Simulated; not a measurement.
Records of electronic-structure calculations.

### SiH2Rh: relaxing a made-up structure

The structure is monoclinic, space group P2/m (No. 10). The conventional cell has a = 3.837 Å, b = 2.771 Å, c = 6.792 Å, α = 90.00°, β = 102.14°, γ = 90.00°. Nearest to Rh lie 4 H at 1.79 to 2.03 Å and 4 Si at 2.47 to 2.51 Å. Nearest to Si lie 3 H at 1.86 to 2.42 Å and 4 Rh at 2.47 to 2.51 Å and 1 Si at 2.48 Å. H has 4 Si at 1.86 Å nearest. Nearest to H lie 4 Rh at 2.03 Å. H has 2 H at 1.92 Å and 2 Rh at 2.01 Å nearest. H has 2 Rh at 1.79 Å nearest. Farther neighbours are not listed.

```xyz
8
Lattice="3.7736 0.0000 -0.6933 0.0000 2.7712 0.0000 -1.1690 0.0000 6.9661" Properties=species:S:1:pos:R:3 pbc="T T T"
Rh    2.8105    0.0000    0.8186
Rh   -0.2059    0.0000    5.4541
Si    1.0388    1.3856    1.9224
Si    1.5659    1.3856    4.3504
H     1.3023    0.0000    3.1364
H     1.8868    1.3856   -0.3467
H    -0.5845    0.0000    3.4830
H     0.0000    0.0000    0.0000
```

* method: DFT, PBE, plane-wave PAW, files of the set soft_1, scalar-relativistic, no spin, cell and ions relaxed at zero pressure; PAW set soft_1 (and 1 further level or step)
* program: unnamed code
* settings of one run: cutoff 420 eV, 6×9×6 k-mesh, Fermi-Dirac occupations, smearing width 0.05 eV, PAW set soft 1
* cost: 2 runs, 84 s in all on 4 threads of AMD EPYC 7R13 (Zen 3), shared host (the runs of this entry)
* notes: Bands cross the Fermi level, so it is a metal or semimetal at this level. The runs have no spin, and magnetism wasn’t tested.
* space group, relaxed: P2/m
* conventional cell: a = 3.837, b = 2.771, c = 6.792 Å; α = 90.0°, β = 102.1°, γ = 90.0°
* volume per atom: 8.83 Å³ (guess 7.56)

SiH2Rh relaxes to P2/m with a = 3.837, b = 2.771 and c = 6.792 Å. The guessed volume was 14 % too small.

[Logs are printed without paths, hosts, clocks, repeated set-up lines and the standing remarks that a program may print on its own settings, such as how far it seeks lower states.]

[Hosts, paths, dates, database ids (printed as entryN), source tags and the programs' standing remarks are cut or masked in the printed files.]
